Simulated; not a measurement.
# Simulated STM of Cr(100)-p(2x2)-Tl surface alloy, part 3 of 4

What would an STM show on Cr(100)-p(2x2)-Tl surface alloy at several biases?

Plane-wave DFT, PBE-D3(BJ), built-in PAW (the session's first sound run).

So far, work function, upper face (eV): step 2 (relaxing the slab) 4.05.

## Step 3: Images and spectra (continued)

Level of this step: plane-wave DFT, PBE-D3(BJ), built-in PAW; Tersoff-Hamann images.

Band density in the ca plane at fractional y = 0.500, with atoms of Cr and Tl within 0.2 Å of it.

Ten steps, logarithmic in the rise over the least value, from '0' (0.00 Å⁻³) to '9' (0.27 Å⁻³), each cell a mean:
```
12346897422467763225788643210000000000000000
11234664222234432222354333210000000000000000
11223333221122222222222222210000000000000000
01122332221122221222222222210000000000000000
11223333221123322222222222211000000000000000
11234664211235532211111122221000000000000000
12346897411368864211001222221000000000000000
12357998411368964210001321221000000000000000
11245776311247753211101222221000000000000000
11233443211124432211111222211000000000000000
01122332221122222222222222210000000000000000
01122332221122221222222222210000000000000000
11223443222223322222333332210000000000000000
12345776322356643224676543210000000000000000
12357998522478864226999753210000000000000000
```
Columns run along c (16.0 Å, from fractional 0.28 to 0.97 of the cell), rows up along a (5.8 Å). Atoms in or near the plane, at fractional coordinates: Cr at (0.37, 0.00), Cr at (0.37, 0.50), Cr at (0.49, 0.00), Cr at (0.49, 0.50), Cr at (0.61, 0.00), Tl at (0.64, 0.50).

Band density in the ca plane at fractional y = 0.500, with atoms of Cr and Tl within 0.2 Å of it.

Ten steps, logarithmic in the rise over the least value, from '0' (0.0 Å⁻³) to '9' (1.3 Å⁻³), each cell a mean:
```
01136896311368862124798531100000000000000000
01124554211244442123455321100000000000000000
00122332211222222222332211100000000000000000
00122222211222222222221111100000000000000000
01122332211222222222111122110000000000000000
01124564211235543321110112210000000000000000
01236897311268864321101221211000000000000000
01236997411268964321102221211000000000000000
01235775311256753321101212210000000000000000
01123443211233333222111112110000000000000000
00122222211222222222221121110000000000000000
00122322211222222222222111100000000000000000
01123443211233332122343221100000000000000000
01135775311357652123676421100000000000000000
01236997311269962125898531100000000000000000
```
Columns run along c (16.0 Å, from fractional 0.28 to 0.97 of the cell), rows up along a (5.8 Å). Atoms in or near the plane, at fractional coordinates: Cr at (0.37, 0.00), Cr at (0.37, 0.50), Cr at (0.49, 0.00), Cr at (0.49, 0.50), Cr at (0.61, 0.00), Tl at (0.64, 0.50).

By hand: a state at energy E under a flat barrier decays with κ = 0.512 √(barrier in eV) Å⁻¹. For the window at +0.3 V the mean barrier is 4.05 − (+0.15) = 3.90 eV, so κ = 1.01 Å⁻¹ for states at the zone centre; the fit gives 1.07 Å⁻¹. It is larger, as for states with momentum along the surface, which decay faster.

Over the biases and setpoints the corrugation runs from 0.11 to 0.76 Å.

## Step 4: The same run with other settings

A run with a changed input: it repeats the earlier run that gave the images with kpoints.mp_grid.grid from [10, 10, 1] to [3, 3, 1]; its output block differs too.

Input file input.yaml:

```yaml
crystal:
  lattice:
    - [5.76, 0.0, 0.0]
    - [0.0, 5.76, 0.0]
    - [0.0, 0.0, 23.156]
  atoms:
    - { symbol: Cr, position: [0.0, 0.0, 0.367075488], spin: 2.0 }
    - { symbol: Cr, position: [0.0, 0.5, 0.367075488], spin: 2.0 }
    - { symbol: Cr, position: [0.5, 0.0, 0.367075488], spin: 2.0 }
    - { symbol: Cr, position: [0.5, 0.5, 0.367075488], spin: 2.0 }
    - { symbol: Cr, position: [0.25, 0.25, 0.4292623942], spin: -2.0 }
    - { symbol: Cr, position: [0.25, 0.75, 0.4292623942], spin: -2.0 }
    - { symbol: Cr, position: [0.75, 0.25, 0.4292623942], spin: -2.0 }
    - { symbol: Cr, position: [0.75, 0.75, 0.4292623942], spin: -2.0 }
    - { symbol: Cr, position: [0.0, 0.0, 0.4908167005], spin: 2.0 }
    - { symbol: Cr, position: [0.0, 0.5, 0.4901628676], spin: 2.0 }
    - { symbol: Cr, position: [0.5, 0.0, 0.4901628676], spin: 2.0 }
    - { symbol: Cr, position: [0.5, 0.5, 0.4920126789], spin: 2.0 }
    - { symbol: Cr, position: [0.2487075888, 0.2487075888, 0.5530093894], spin: -2.0 }
    - { symbol: Cr, position: [0.2487075888, 0.7512924112, 0.5530093894], spin: -2.0 }
    - { symbol: Cr, position: [0.7512924112, 0.2487075888, 0.5530093894], spin: -2.0 }
    - { symbol: Cr, position: [0.7512924112, 0.7512924112, 0.5530093894], spin: -2.0 }
    - { symbol: Cr, position: [0.0, 0.0, 0.6107123077], spin: 2.0 }
    - { symbol: Cr, position: [0.0, 0.5, 0.610747103], spin: 2.0 }
    - { symbol: Cr, position: [0.5, 0.0, 0.610747103], spin: 2.0 }
    - { symbol: Tl, position: [0.5, 0.5, 0.6439269532] }
magnetization:
  spin_polarized: true
kpoints:
  mp_grid: { grid: [3, 3, 1] }
hamiltonian:
  xc: pbe
  dispersion: d3bj
scf:
  occupations: { method: fermi_dirac, width: 0.05 }
  convergence: { dr2_threshold: 1.0e-09 }
  n_extra_bands: 38
efield:
  axis: 3
  dipole_correction: true
  ramp_position: 0.97
  ramp_width: 0.06
output:
  band_densities: [{ e_range: [-1.0, 0] }, { e_range: [0, 1.0] }]
  write_potential: true
  write_density: true
  volumetric_format: npy
```

Run with:

```
$ dft run input.yaml --threads 8 --pin off --max-ram 12288MiB --backend cpu --events-out ev --progress --plain --runs-dir out
```

Numbers of over 12 decimals in the logs are rounded to 6 here.

Log:

```text
[...]
Crystal: 20 atoms, lattice volume = 768.261 Å³
Basis set: ecut = 420 eV, 15089 PW (Γ)
Bands: 178, of which v1, the nominal top of the filled ones, is band 140 counted from 1 (139 counted from 0)
Symmetry: 8 space group operations
k-points: 3 of 9
[...]
Starting moments: Σ|m| = 38 μB on 19 of 20 sites
[...]
SCF iter   1: F=—  HF=-75656.639514 eV  |F-HF|=—  |Δ(HF+E_count)|=         —  Δρ=7.04e-2 (↑6.77e-2 ↓7.04e-2)  dr2=1.34e2  dr2_m=1.02e1  M=7.447 μB ∫|m|=21.078 μB  β_m=1.00  ethr=3.10e-3  p=-0.000 e·Å  D=-1.34e-7 V/Å  ΔV_dip=0.00 eV  dr2_dipole=3.09e-1  V_vac-E_F(+/−)=6.31/6.31 eV  ⟨swp⟩=10.7  Hψ=5589  notcnv=0  defer=1
[...]
SCF iter  18: F=-75616.131297 eV  HF=-75616.131297 eV  |F-HF|=1.46e-10  |Δ(HF+E_count)|=  1.46e-10  Δρ=9.48e-8 (↑8.64e-8 ↓9.48e-8)  dr2=3.46e-10  dr2_m=1.77e-11  M=12.604 μB ∫|m|=38.995 μB  ethr=1.00e-12  p=-0.059 e·Å  D=-1.38e-2 V/Å  ΔV_dip=0.32 eV  dr2_dipole=4.48e-13  V_vac-E_F(+/−)=4.08/3.76 eV  ⟨swp⟩=11.5  Hψ=4031  notcnv=0
SCF 1 converged in 18 iterations: F = -75616.131297 eV  dr2 = 3.46e-10
[...]
SCF converged after 18 iterations
Magnetization: 12.6036 μB (145.8018 up, 133.1982 down)
Absolute magnetization: 38.9957 μB (∫|ρ↑−ρ↓|, with the PAW one-centre terms)
[...]
Per-site moments (μB) at R_I (Å): [(2.603921, 1.028838), (2.614595, 1.028838), (2.614595, 1.028838), (2.647254, 1.028838), (-1.520469, 1.021793), (-1.520469, 1.021793), (-1.520469, 1.021793), (-1.520469, 1.021793), (1.225487, 1.025327), (1.294323, 1.021793), (1.294323, 1.021793), (1.330727, 1.025888), (-1.474499, 1.001091), (-1.474499, 1.001091), (-1.474499, 1.001091), (-1.474499, 1.001091), (2.363750, 1.001091), (2.222204, 1.004911), (2.222204, 1.004911), (-0.015225, 1.211264)]
Free energy (F): -75616.131297 eV
[...]
Internal energy: -75616.005654 eV  (E = F + TS)
E sigma→0 (E₀):  -75616.068476 eV
Entropy (-TS):   -0.125643 eV (-6.282 meV/atom)
Fermi energy:    3.430908 eV
Dipole field:    D = -0.013785 V/Å  (p = -0.058528 e·Å, saw-weighted, corrected)
Work function:   Φ+ = 4.0752 eV   Φ− = 3.7560 eV
[...]
--- Band table (eV; the first three rows and the last of 6) ---
  k-point 0 ↑: bands = [... 136 lower, 2.9319, 2.9729, 2.9729, 3.1146, 3.1146, 3.3734, 3.3734, 3.3976, ... 34 higher]
  k-point 1 ↑: bands = [... 136 lower, 2.6928, 2.7273, 2.8447, 2.9009, 2.9579, 3.0701, 3.0960, 3.1309, ... 34 higher]
  k-point 2 ↑: bands = [... 136 lower, 2.4959, 2.5194, 2.5994, 2.6360, 2.6397, 2.6725, 2.7022, 2.8856, ... 34 higher]
  k-point 2 ↓: bands = [... 136 lower, 4.1202, 4.2981, 4.2983, 4.3629, 4.3754, 4.4068, 4.4499, 4.5326, ... 34 higher]
--- Band densities, each state counted as filled ---
  window                                       electrons  max residual (eV)  cut levels
  e_range: [-1, 0]                  14.333333 + 7.777778             2.2e-6           0
  e_range: [0, 1]                   10.777778 + 9.555556             2.8e-4           0
```

Elapsed: 61 s, on 8 threads of Arm Neoverse N1, shared host; peak memory 3.6 GiB.

| quantity | this run | earlier run | difference |
| --- | --- | --- | --- |
| work function, upper face (eV) | 4.075 | 4.046 | 0.029 |
| work function, lower face (eV) | 3.756 | 3.693 | 0.063 |
| dipole along the normal (e·Å) | -0.05853 | -0.06483 | 0.0063 |
| total moment (μB) | 12.60 | 12.30 | 0.31 |
| decay constant at -1 V (Å⁻¹) | 1.098 | 1.106 | -0.0078 |
| corrugation at -1 V, setpoint from 2.5 Å (Å) | 0.4999 | 0.5896 | -0.090 |
| corrugation at -1 V, setpoint from 2.5 Å, polarised tip (Å) | 0.3483 | 0.4353 | -0.087 |
| decay constant at +1 V (Å⁻¹) | 1.056 | 1.052 | 0.0034 |
| corrugation at +1 V, setpoint from 2.5 Å (Å) | 0.5313 | 0.5000 | 0.031 |

What moves beyond 0.01 in its unit (for the dipole 0.5 % and 5e-5 e·Å, for corrugations under 0.1 Å a tenth of their size): dipole along the normal (+0.0063 e·Å), total moment (+0.307 μB), corrugation at -1 V, setpoint from 2.5 Å (-0.0897 Å), corrugation at -1 V, setpoint from 2.5 Å, polarised tip (-0.0871 Å) and work function, lower face (+0.0633 eV), among others.

The change shows in the results, which are not taken further.

## Step 5: A changed input

This step: plane-wave DFT, PBE-D3(BJ), built-in PAW; Tersoff-Hamann images, but for the change named below.

Another changed input: it repeats the earlier run that gave the images with scf.occupations.width from 0.05 to 0.025, hamiltonian.xc from pbe to lda and basis.xc_grid to 1; its output block differs too.

input.yaml, as its differences from that of step 4:

```diff
@@ -29,8 +29,8 @@
 kpoints:
-  mp_grid: { grid: [3, 3, 1] }
+  mp_grid: { grid: [10, 10, 1] }
 hamiltonian:
-  xc: pbe
+  xc: lda
   dispersion: d3bj
 scf:
-  occupations: { method: fermi_dirac, width: 0.05 }
+  occupations: { method: fermi_dirac, width: 0.025 }
   convergence: { dr2_threshold: 1.0e-09 }
@@ -47 +47,3 @@
   volumetric_format: npy
+basis:
+  xc_grid: 1
```

Log:

```text
[...]
Warning: the engine holds no damping parameters fitted to this dispersion correction and functional, so the run takes those fitted to pbe (hamiltonian.dispersion, under Limitations)
[...]
Crystal: 20 atoms, lattice volume = 768.261 Å³
Basis set: ecut = 420 eV, 15089 PW (Γ)
Bands: 178, of which v1, the nominal top of the filled ones, is band 140 counted from 1 (139 counted from 0)
Symmetry: 8 space group operations
k-points: 21 of 100
[...]
Starting moments: Σ|m| = 38 μB on 19 of 20 sites
[...]
SCF iter   1: F=—  HF=-74323.287523 eV  |F-HF|=—  |Δ(HF+E_count)|=         —  Δρ=7.92e-2 (↑7.92e-2 ↓7.64e-2)  dr2=1.46e2  dr2_m=1.61e1  M=6.157 μB ∫|m|=16.208 μB  β_m=1.00  ethr=3.10e-3  p=-0.000 e·Å  D=-1.34e-7 V/Å  ΔV_dip=0.00 eV  dr2_dipole=3.63e-1  V_vac-E_F(+/−)=6.65/6.65 eV  ⟨swp⟩=9.6  Hψ=37330  notcnv=0  defer=16
[...]
SCF iter  20: F=-74274.690131 eV  HF=-74274.690131 eV  |F-HF|=4.37e-11  |Δ(HF+E_count)|=   3.13e-6  Δρ=4.26e-8 (↑3.63e-8 ↓4.26e-8)  dr2=1.25e-10  dr2_m=3.92e-12  M=11.625 μB ∫|m|=31.049 μB  ethr=1.00e-12  p=-0.065 e·Å  D=-1.53e-2 V/Å  ΔV_dip=0.35 eV  dr2_dipole=3.57e-11  V_vac-E_F(+/−)=4.34/3.98 eV  ⟨swp⟩=2.5  Hψ=23163  notcnv=0
SCF 1 converged in 20 iterations: F = -74274.690131 eV  dr2 = 1.25e-10
[...]
SCF converged after 20 iterations
Magnetization: 11.6253 μB (145.3127 up, 133.6873 down)
Absolute magnetization: 31.0495 μB (∫|ρ↑−ρ↓|, with the PAW one-centre terms)
[...]
Per-site moments (μB) at R_I (Å): [(2.318215, 1.028838), (2.366786, 1.028838), (2.366786, 1.028838), (2.358521, 1.028838), (-1.143734, 1.021793), (-1.143734, 1.021793), (-1.143734, 1.021793), (-1.143734, 1.021793), (0.792853, 1.025327), (0.907592, 1.021793), (0.907592, 1.021793), (0.880048, 1.025888), (-1.071792, 1.001091), (-1.071792, 1.001091), (-1.071792, 1.001091), (-1.071792, 1.001091), (2.067460, 1.001091), (1.793913, 1.004911), (1.793913, 1.004911), (-0.020269, 1.211264)]
Free energy (F): -74274.690131 eV
[...]
Internal energy: -74274.650579 eV  (E = F + TS)
E sigma→0 (E₀):  -74274.670355 eV
Entropy (-TS):   -0.039552 eV (-1.978 meV/atom)
Fermi energy:    3.128099 eV
Dipole field:    D = -0.015311 V/Å  (p = -0.065007 e·Å, saw-weighted, corrected)
Work function:   Φ+ = 4.3371 eV   Φ− = 3.9826 eV
[...]
--- Band table (eV; the first three rows and the last of 42) ---
  k-point 0 ↑: bands = [... 136 lower, 2.6772, 2.6772, 2.7409, 2.8932, 2.8932, 3.0990, 3.1478, 3.1478, ... 34 higher]
  k-point 1 ↑: bands = [... 136 lower, 2.6902, 2.7026, 2.8068, 2.8446, 2.8924, 3.0564, 3.1326, 3.1730, ... 34 higher]
  k-point 2 ↑: bands = [... 136 lower, 2.6015, 2.7024, 2.7162, 2.8205, 2.9312, 2.9344, 3.0723, 3.1229, ... 34 higher]
  k-point 20 ↓: bands = [... 136 lower, 3.8171, 3.9037, 3.9037, 3.9242, 3.9294, 4.0149, 4.0165, 4.0165, ... 34 higher]
--- Band densities, each state counted as filled ---
  window                                       electrons  max residual (eV)  cut levels
  e_range: [-1, 0]                  14.440000 + 9.880000             2.5e-6           0
  e_range: [0, 1]                  13.180000 + 13.920000             4.7e-4           0
```

It took 9.7 min on 8 threads; peak memory 8.4 GiB; 74 min of CPU time.

Numbers from this step:

```
energy at zero smearing        : -74274.6704 eV
total moment                   : 11.63 μB
work function, upper face      : 4.337 eV
work function, lower face      : 3.983 eV
dipole along the normal        : -0.06501 e·Å
decay constant at -1 V         : 1.155 Å⁻¹
decay constant at +1 V         : 1.091 Å⁻¹
step between the vacuum levels : 0.3546 eV
```

Tip height over the top atom over a1 and a2. Constant current at the density 5.301e-04 e/Å^3, sample bias -1 V.

Values in Å, 12 rows by 16 columns, each cell a mean:
```
2.25 2.25 2.26 2.26 2.28 2.31 2.33 2.35 2.36 2.35 2.33 2.30 2.28 2.26 2.25 2.25
2.26 2.26 2.27 2.29 2.33 2.37 2.41 2.44 2.46 2.44 2.41 2.36 2.31 2.28 2.26 2.26
2.27 2.27 2.29 2.33 2.41 2.48 2.54 2.58 2.59 2.57 2.53 2.46 2.38 2.33 2.29 2.27
2.29 2.31 2.35 2.42 2.52 2.61 2.69 2.74 2.75 2.73 2.68 2.60 2.49 2.40 2.34 2.30
2.32 2.34 2.40 2.48 2.61 2.71 2.78 2.83 2.85 2.83 2.77 2.69 2.57 2.47 2.38 2.33
2.33 2.36 2.42 2.52 2.65 2.75 2.83 2.88 2.90 2.87 2.82 2.73 2.61 2.50 2.41 2.35
2.32 2.35 2.41 2.50 2.63 2.73 2.81 2.86 2.88 2.85 2.80 2.71 2.59 2.49 2.40 2.34
2.30 2.32 2.37 2.44 2.56 2.65 2.73 2.78 2.79 2.77 2.72 2.64 2.52 2.43 2.36 2.31
2.28 2.29 2.32 2.37 2.46 2.54 2.61 2.65 2.67 2.65 2.60 2.53 2.43 2.36 2.31 2.28
2.26 2.26 2.27 2.30 2.35 2.40 2.45 2.49 2.50 2.49 2.45 2.39 2.33 2.29 2.27 2.26
2.25 2.25 2.26 2.27 2.29 2.33 2.36 2.38 2.39 2.38 2.35 2.32 2.29 2.27 2.26 2.25
2.25 2.25 2.25 2.26 2.27 2.29 2.31 2.33 2.34 2.33 2.31 2.29 2.27 2.26 2.25 2.25
```
Columns: a1 from 0 to 0.95; rows upwards: a2 from 0 to 0.95.

Tip height over the top atom over a1 and a2. Constant current at the density 5.245e-04 e/Å^3, sample bias -1 V, tip polarisation 0.4 along the up spin.

Values in Å, 12 rows by 16 columns, each cell a mean:
```
2.30 2.30 2.31 2.32 2.33 2.36 2.38 2.40 2.41 2.40 2.38 2.35 2.33 2.31 2.31 2.30
2.31 2.31 2.32 2.33 2.36 2.40 2.44 2.46 2.47 2.46 2.43 2.39 2.35 2.33 2.31 2.31
2.32 2.33 2.34 2.37 2.42 2.48 2.53 2.57 2.58 2.56 2.52 2.47 2.40 2.36 2.34 2.32
2.35 2.36 2.38 2.43 2.51 2.59 2.65 2.70 2.71 2.69 2.65 2.58 2.49 2.42 2.38 2.35
2.37 2.39 2.43 2.49 2.59 2.67 2.74 2.78 2.80 2.78 2.73 2.66 2.56 2.48 2.42 2.38
2.39 2.41 2.45 2.52 2.62 2.71 2.78 2.83 2.84 2.82 2.77 2.70 2.59 2.51 2.44 2.40
2.38 2.40 2.44 2.51 2.61 2.69 2.76 2.81 2.82 2.80 2.75 2.68 2.58 2.49 2.43 2.39
2.36 2.37 2.40 2.46 2.54 2.62 2.69 2.73 2.75 2.73 2.68 2.61 2.52 2.45 2.39 2.37
2.33 2.34 2.36 2.39 2.46 2.53 2.59 2.63 2.64 2.62 2.58 2.52 2.44 2.39 2.35 2.34
2.31 2.31 2.32 2.34 2.38 2.42 2.47 2.50 2.51 2.49 2.46 2.42 2.37 2.34 2.32 2.31
2.30 2.31 2.31 2.32 2.34 2.37 2.40 2.42 2.43 2.42 2.39 2.36 2.33 2.32 2.31 2.30
2.30 2.30 2.31 2.31 2.33 2.35 2.37 2.39 2.39 2.38 2.37 2.35 2.32 2.31 2.31 2.30
```
Columns: a1 from 0 to 0.95; rows upwards: a2 from 0 to 0.95.

[end of part 3 of 4]

[Logs are printed without paths, hosts, clocks, repeated set-up lines and the standing remarks that a program may print on its own settings, such as how far it seeks lower states.]

[Hosts, paths, dates, database ids (printed as entryN), source tags and the programs' standing remarks are cut or masked in the printed files.]
